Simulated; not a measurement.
# Ionisation potential and electron affinity of SnS (puckered monolayer (GeS type))

How far do hybrids and GW move each band edge of SnS (puckered monolayer (GeS type)) on an absolute scale?

Main program and level: unnamed code; density functionals and G0W0, plane waves, PAW, Coulomb interaction cut off across the vacuum.

### 1. The structure

The cell holds 4 atoms: 2 Sn and 2 S. Its edges and angles: a = 4.320 Å, b = 4.069 Å, c = 28.900 Å, α = 90.0°, β = 90.0°, γ = 90.0°. Vacuum lies along c.

The structure was relaxed with PBE. The runs that relaxed it are not among those shown. The Coulomb interaction is cut off across the vacuum.

### 2. PBE, 4×6×1 mesh

The cheap functional maps the bands first; the places of the edges decide which points the dearer methods must see.

This step: DFT, PBE, plane waves, PAW; PAW set soft_1.

File input.yaml:

```yaml
crystal:
  lattice:
    - [4.3204508104, 0.0, 0.0]
    - [0.0, 4.0691825587, 0.0]
    - [0.0, 0.0, 28.9]
  atoms:
    - { symbol: Sn, position: [0.0908277347, 0.0, 0.5493974955] }
    - { symbol: S, position: [0.5091722653, 0.5, 0.5394904104] }
    - { symbol: Sn, position: [0.5908277347, 0.5, 0.4506025045] }
    - { symbol: S, position: [0.0091722653, 0.0, 0.4605095896] }
  periodic: [true, true, false]
kpoints:
  mp_grid: { grid: [4, 6, 1] }
  band_path:
    path: [[0, 0, 0], [0.5, 0, 0], [0.5, 0.5, 0], [0, 0.5, 0], [0, 0, 0]]
    npoints: 10
hamiltonian:
  xc: pbe
  pseudopotentials: { kind: paw, paw: { folder: soft_1 } }
scf:
  occupations: { method: fermi_dirac, width: 0.02 }
  n_extra_bands: 5
output:
  eigenvalues: true
  forces: true
  stress: true
  write_density: true
  write_potential: true
  elf: true
  volumetric_format: npy
```

Command:

```sh
dft run input.yaml --threads 3 --pin off --max-ram 92160MiB --backend cuda --events-out ev --progress --plain --runs-dir out --devices 1 --max-vram 13GiB
```

Numbers of over 12 decimals in the logs are rounded to 6 here.

The program printed:

```text
scf.n_extra_bands = 5 over 20 filled bands (N_el = 40.0): the run solves 25 bands
GPUs: using 1 of 1 available (devices: 1).
Engine: dft, x86_64-unknown-linux-gnu
Pseudopotentials: kind: paw
Pseudopotential: Sn, paw, valence charge 14, recommended cutoff 420 eV (normal), soft_1/Sn.paw
Pseudopotential: S, paw, valence charge 6, recommended cutoff 420 eV (normal), soft_1/S.paw
Functional definition: PBE
  parameter kappa = 0.804
  parameter beta = 0.066725
  exchange = pbe_x(kappa = kappa, mu = beta*pi^2/3)
  correlation = pbe_c(beta = beta)
device memory: the entry about to start is reckoned to put 2.8 GiB on a device that reports 47.1 GiB free (of which the cap on the GPU budget leaves the run 13.0 GiB)
GPU FFT provider: cuFFT
GPU libraries: cuBLAS 13.8.2, cuFFT 12.4.0, cuSOLVER 12.3.4
Crystal: 4 atoms, lattice volume = 508.082 Å³
Basis set: ecut = 420 eV, 9895 PW (Γ), exchange–correlation on 60×60×400 points (8 copies of the dense FFT grid, shifted against one another)
Bands: 25, of which v1, the nominal top of the filled ones, is band 20 counted from 1 (19 counted from 0)
Symmetry: 4 space group operations
Space group: Pmn21 (ITA 31), of the structure as read, at distance tolerance 8.0e-5 Å
k-points: 12 of 24 (time reversal used)
Non-local potential: Sn, projectors of the file, l = 0: 2, l = 1: 2, l = 2: 2, l = 3: 1
Non-local potential: S, projectors of the file, l = 0: 2, l = 1: 2, l = 2: 1
PAW form: soft (Blöchl's): semilocal exchange-correlation on the pseudo side does not see the compensation charge
PAW one-centre angular grid: Sn, 590 points (default); XC on 64 Gauss nodes
PAW one-centre angular grid: S, 110 points (default); XC on 64 Gauss nodes
Initial density: superposition of atomic densities (neutral atoms: chi_scale 0, normalization atom)
Initial wavefunctions: pseudopotential atomic-orbital guess
GPU buffer pool allocated for 180000 grid points (all kernels)
GPU transforms: local potential and band sums: pruned to the plane-wave sphere, on 30×27×200
Functional: x = pbe(κ = 0.804, μ = 0.219515), c = pbe(β = 0.066725)
SCF iter   1: F=—  HF=-13855.239277 eV  |F-HF|=—  |Δ(HF+E_count)|=         —  Δρ=1.67e-2  dr2=3.22e0  ethr=3.10e-3  ⟨swp⟩=17.4  Hψ=2589  notcnv=0
preconditioner: auto → Resta (q_TF=auto, 1.786 Å⁻¹)  ε∞=1.4  [insulator: Δε(μ)=2.267 eV  Ē_g=16.182 eV  σ=0.020 eV  W_gap=1.00  n_scr=52 (ndim 8)  ℏωp=10.4 eV  f_vac=0.739  D(μ)=0.00/eV (n_scr^D=0)  ε∞_Penn≈1.4  vacuum switching on, ρ_ref=1.9e-2 e/Å³]
SCF iter   2: F=—  HF=-13854.437428 eV  |F-HF|=—  |Δ(HF+E_count)|=   8.02e-1  Δρ=7.93e-3  dr2=3.83e-1  ethr=3.10e-3  ⟨swp⟩=4.2  Hψ=688  notcnv=0  defer=12
SCF iter   3: F=—  HF=-13854.360776 eV  |F-HF|=—  |Δ(HF+E_count)|=   7.67e-2  Δρ=3.41e-3  dr2=5.04e-2  ethr=9.58e-4  ⟨swp⟩=3.9  Hψ=670  notcnv=0  defer=12
SCF iter   4: F=—  HF=-13854.363946 eV  |F-HF|=—  |Δ(HF+E_count)|=   3.17e-3  Δρ=9.17e-4  dr2=8.52e-3  ethr=1.26e-4  ⟨swp⟩=3.9  Hψ=644  notcnv=0  defer=12
SCF iter   5: F=—  HF=-13854.363041 eV  |F-HF|=—  |Δ(HF+E_count)|=   9.05e-4  Δρ=3.25e-4  dr2=2.97e-4  ethr=2.13e-5  ⟨swp⟩=3.5  Hψ=668  notcnv=0  defer=12
SCF iter   6: F=—  HF=-13854.362976 eV  |F-HF|=—  |Δ(HF+E_count)|=   6.49e-5  Δρ=8.15e-5  dr2=3.26e-5  ethr=7.42e-7  ⟨swp⟩=3.2  Hψ=665  notcnv=0  defer=12
SCF iter   7: F=—  HF=-13854.363146 eV  |F-HF|=—  |Δ(HF+E_count)|=   1.69e-4  Δρ=2.15e-5  dr2=1.88e-6  ethr=8.15e-8  ⟨swp⟩=2.3  Hψ=595  notcnv=0  defer=12
SCF iter   8: F=—  HF=-13854.363146 eV  |F-HF|=—  |Δ(HF+E_count)|=   7.37e-7  Δρ=6.31e-6  dr2=1.42e-7  ethr=4.71e-9  ⟨swp⟩=3.5  Hψ=706  notcnv=0  defer=12
SCF iter   9: F=-13854.363146 eV  HF=-13854.363146 eV  |F-HF|=2.80e-9  |Δ(HF+E_count)|=   9.80e-8  Δρ=1.06e-6  dr2=5.96e-9  ethr=2.50e-10  ⟨swp⟩=26.1  Hψ=3367  notcnv=0
SCF 1 converged in 9 iterations: F = -13854.363146 eV  dr2 = 5.96e-9
[...]
device memory: the entry about to start is reckoned to put 3.5 GiB on a device that reports 46.5 GiB free (of which the cap on the GPU budget leaves the run 13.0 GiB)
NSCF: frozen V_eff on 41 k-points
SCF converged after 9 iterations
Free energy (F): -13854.363146 eV
Harris-Foulkes:  -13854.363146 eV  (|F-HF|=2.80e-9)
Internal energy: -13854.363146 eV  (E = F + TS)
E sigma→0 (E₀):  -13854.363146 eV
Fermi energy:    -3.871749 eV
--- Per-component energies (eV) ---
  E_band       = -703.296207
  E_kinetic    = 541.286874
  E_local      = -48497.119195  (includes V_loc(G=0)·N_el)
  E_nonlocal   = 359.201031
  E_hartree    = 23939.199246
  E_xc         = -427.877619
  E_vxc        = -323.081969  (∫ρ·V_xc dr)
  E_paw        = -9953.108559  (= ΣΔE_a)
  E_vpaw       = -661.983132  (= ΣTr[D̂ρ^β])
  E_aug_tail   = 0.000590  (compensation charges beyond the density's cutoff)
  E_ewald      = 20184.054487
  E_smearing   = -0.000000  (= −TS)
  E_closure    = 0.000000  (closes the sum)
  Σ components = -13854.363146   (vs F -13854.363146, Δ=0.00e0)
--- Forces (eV/Å), atoms counted from 1 ---
  atom   1  Sn    -0.00638104    -0.00000000    -0.00557285
  atom   2  S      0.00639356     0.00000000     0.00846157
  atom   3  Sn    -0.00638104    -0.00000000     0.00557285
  atom   4  S      0.00639356     0.00000000    -0.00846157
  max |Σ_I F_I| component: 2.50e-5 eV/Å
--- 2D stress c σ (N/m, compression-positive) ---
       -0.076716      -0.000000      -0.000000
       -0.000000       0.011666       0.000000
        0.000000       0.000000       0.000000
  P = ½ c Tr σ = -0.0325 N/m
--- Band table (eV; the first three rows and the last of 12) ---
  k-point 0: bands = [... 16 lower, -7.5986, -6.3421, -6.3236, -4.8028, -2.9235, -1.2378 (-1.2377°), -0.8414 (-0.8420°), -0.5446, ... 1 higher]
  k-point 1: bands = [... 16 lower, -7.3658, -6.3231, -5.8139, -4.9505, -2.7035, -1.5012 (-1.5012°), -0.9226 (-0.9226°), -0.8577, ... 1 higher]
  k-point 2: bands = [... 16 lower, -6.8552, -6.2544, -5.3143, -5.0771, -2.9147, -2.0613, -1.7551, -1.5885, ... 1 higher]
  k-point 11: bands = [... 16 lower, -7.8354, -7.8354, -6.0972, -6.0972, -1.0127, -1.0127, -0.1391, -0.1391, ... 1 higher]
  ° read free of the cell's end (the report's vacuum.weakly_bound_levels)
```

Wall time 5.4 s (1 × NVIDIA H100 80GB HBM3 (shared by 6 runs) with 3 threads of AMD EPYC 7R13 (Zen 3), shared host); peak memory 1.1 GiB; 7 s of CPU time.

This step gave:

| Item | Value |
| --- | --- |
| filled bands | 20 |
| gap | 1.489 eV |
| valence top at | k = (0.400, 0.000, 0.000) |
| conduction bottom at | k = (0.000, 0.400, 0.000) |
| least direct gap | 1.619 eV |
| cell height | 28.90 Å |
| thickness between outer atoms | 2.855 Å |
| ionisation potential (top face) | 4.642 eV |
| electron affinity (top face) | 3.153 eV |

The gap is indirect, with the least direct gap 0.13 eV higher.

The planar mean of the electrostatic potential energy by height above the sheet's middle:

height above the sheet's middle (Å), planar mean of the electrostatic potential energy (eV) and a bar from the least value:
```
     -5.5        0.0 ##############################
     -5.0        0.0 ##############################
     -4.5        0.0 ##############################
     -4.0        0.0 ##############################
     -3.5       -0.1 ##############################
     -3.0       -0.5 #############################
     -2.5       -2.1 #########################
     -2.0       -7.3 #############
     -1.5      -11.5 ###
     -1.0      -12.8 
     -0.5       -6.4 ###############
      0.0       -2.3 #########################
      0.5       -6.4 ###############
      1.0      -12.8 
      1.5      -11.5 ###
      2.0       -7.3 #############
      2.5       -2.1 #########################
      3.0       -0.5 #############################
      3.5       -0.1 ##############################
      4.0        0.0 ##############################
      4.5        0.0 ##############################
      5.0        0.0 ##############################
      5.5        0.0 ##############################
```

### 3. HSE06, 4×6×1 mesh

The screened hybrid is the usual rung above semilocal functionals: a quarter of exact exchange, cut off beyond a few ångström.

This step: DFT, HSE06, plane waves, PAW; PAW set soft_1.

input.yaml: that of step 2 with these lines changed.

```diff
@@ -14,14 +14,19 @@
   band_path:
-    path: [[0, 0, 0], [0.5, 0, 0], [0.5, 0.5, 0], [0, 0.5, 0], [0, 0, 0]]
-    npoints: 10
+    path:
+      - [0.0, 0.0, 0.0]
+      - [0.5, 0.0, 0.0]
+      - [0.5, 0.5, 0.0]
+      - [0.0, 0.5, 0.0]
+      - [0.4, 0.0, 0.0]
+      - [0.0, 0.4, 0.0]
+    npoints: 1
 hamiltonian:
-  xc: pbe
+  xc: hse06
   pseudopotentials: { kind: paw, paw: { folder: soft_1 } }
 scf:
-  occupations: { method: fermi_dirac, width: 0.02 }
+  occupations: { method: fixed }
   n_extra_bands: 5
+  convergence: { dr2_threshold: 1.0e-10 }
 output:
   eigenvalues: true
-  forces: true
-  stress: true
   write_density: true
```

The program printed:

```text
[...]
GPUs: using 1 of 1 available (devices: 1).
[...]
davidson cushion auto → on  (no smearing: the cushion is to keep the highest requested band from converging to the state above it; pin scf.eigensolver.cushion to override)
[...]
GPU FFT provider: cuFFT
GPU libraries: cuBLAS 13.8.2, cuFFT 12.4.0, cuSOLVER 12.3.4
Crystal: 4 atoms, lattice volume = 508.082 Å³
Basis set: ecut = 420 eV, 9895 PW (Γ)
Bands: 25, of which v1, the nominal top of the filled ones, is band 20 counted from 1 (19 counted from 0)
Symmetry: 4 space group operations
[...]
k-points: 12 of 24 (time reversal used)
[...]
GPU buffer pool allocated for 180000 grid points (all kernels)
[...]
iter 1 solved again at ethr=8.07e-3 eV; its pass at ethr=1.00e-1 eV (dr2=3.23e0 eV) is discarded
[...]
hybrid SCF converged: 2 outer / 13 inner (+6 warm-up), last move |dexx| = 2.51e-6 eV, tail = 3.68e-8 eV
Stability not checked: this state was not tested for a lower state beside it, because the functional holds exact exchange (a hybrid, or Hartree-Fock), whose exchange loop this test does not read (fock_operator; see scf.lower_state_search)
Free energy (F): -13863.465644 eV
Frozen-core exchange: fock
[...]
Internal energy: -13863.465644 eV  (E = F + TS)
E sigma→0 (E₀):  -13863.465644 eV
Fermi energy:    -5.279573 eV
[...]
--- Band table (eV; the first three rows and the last of 12) ---
  k-point 0: bands = [... 16 lower, -8.3935, -7.0107, -6.9895, -5.2796, -2.7060, -0.9811, -0.6399, -0.1655, ... 1 higher]
  k-point 1: bands = [... 16 lower, -8.1106, -7.0139, -6.3463, -5.4319, -2.4682, -1.1912, -0.5764, -0.5257, ... 1 higher]
  k-point 2: bands = [... 16 lower, -7.5640, -6.9521, -5.7749, -5.5072, -2.7118, -1.7836, -1.4533, -1.2942, ... 1 higher]
  k-point 11: bands = [... 16 lower, -8.6228, -8.6228, -6.7077, -6.7077, -0.6707, -0.6707, 0.2795, 0.2795, ... 1 higher]
  the weakly bound empty levels are not read free of the cell's end (exact_exchange)
```

Wall time 32 s (1 × NVIDIA H100 80GB HBM3 (shared by 6 runs) with 3 threads); peak memory 1.5 GiB.

Numbers from this step:

* gap: 2.060 eV
* valence top at: k = (0.400, 0.000, 0.000)
* conduction bottom at: k = (0.000, 0.400, 0.000)
* least direct gap: 2.200 eV
* cell height: 28.90 Å
* thickness between outer atoms: 2.855 Å
* ionisation potential (top face): 5.024 eV
* electron affinity (top face): 2.963 eV
* exact-exchange fraction: 0.25

The gap stands +0.57 eV against PBE.

### 4. PBE0, 4×6×1 mesh

PBE0 keeps its quarter of exact exchange at all distances, which suits crystals with ε∞ near 4 best.

This step: DFT, PBE0, plane waves, PAW; PAW set soft_1.

input.yaml: that of step 3 with these lines changed.

```diff
@@ -23,3 +23,3 @@
 hamiltonian:
-  xc: hse06
+  xc: pbe0
   pseudopotentials: { kind: paw, paw: { folder: soft_1 } }
@@ -28,8 +28,3 @@
   n_extra_bands: 5
-  convergence: { dr2_threshold: 1.0e-10 }
 output:
   eigenvalues: true
-  write_density: true
-  write_potential: true
-  elf: true
-  volumetric_format: npy
```

The program printed:

```text
[...]
GPUs: using 1 of 1 available (devices: 1).
[...]
GPU FFT provider: cuFFT
GPU libraries: cuBLAS 13.8.2, cuFFT 12.4.0, cuSOLVER 12.3.4
Crystal: 4 atoms, lattice volume = 508.082 Å³
Basis set: ecut = 420 eV, 9895 PW (Γ)
Bands: 25, of which v1, the nominal top of the filled ones, is band 20 counted from 1 (19 counted from 0)
Symmetry: 4 space group operations
[...]
k-points: 12 of 24 (time reversal used)
[...]
k-point 0: bands = [... 16 lower, -8.7855, -7.3864, -7.3756, -5.6429, -2.3654, -0.6348, -0.3698, 0.1879, ... 1 higher]
  k-point 1: bands = [... 16 lower, -8.5051, -7.3887, -6.7102, -5.7963, -2.1254, -0.8430, -0.2439, -0.1672, ... 1 higher]
  k-point 2: bands = [... 16 lower, -7.9460, -7.3180, -6.1377, -5.8433, -2.3951, -1.4354, -1.1134, -0.9452, ... 1 higher]
  k-point 11: bands = [... 16 lower, -9.0272, -9.0272, -7.0867, -7.0867, -0.3123, -0.3123, 0.6591, 0.6591, ... 1 higher]
  the weakly bound empty levels are not read free of the cell's end (exact_exchange)
[key lines of the parts left out:]
Free energy (F): -13862.342148 eV
Fermi energy:    -5.635344 eV
```

Wall time 28 s (1 × NVIDIA H100 80GB HBM3 (shared by 6 runs) with 3 threads); peak memory 1.4 GiB; 36 s of CPU time.

This step gave:

```
gap                             : 2.654 eV
valence top at                  : k = (0.400, 0.000, 0.000)
conduction bottom at            : k = (0.000, 0.400, 0.000)
least direct gap                : 2.767 eV
ionisation potential (top face) : 5.316 eV
electron affinity (top face)    : 2.662 eV
```

The gap stands +1.16 eV against PBE.

(Continued in part 2 of 2.)

[Paths, hosts, dates, memory and timing lines, banners, echoed tables and standing remarks are left out of the program output.]

[Logs are printed without paths, hosts, clocks, repeated set-up lines and the standing remarks that a program may print on its own settings, such as how far it seeks lower states.]

[Runs of the session that timed out or met a known fault of the program may be left out.]

[Cells called generated may have been cut or substituted from an entry of the Crystallography Open Database or the Materials Project.]

[Hosts, paths, dates, database ids (printed as entryN), source tags and the programs' standing remarks are cut or masked in the printed files.]
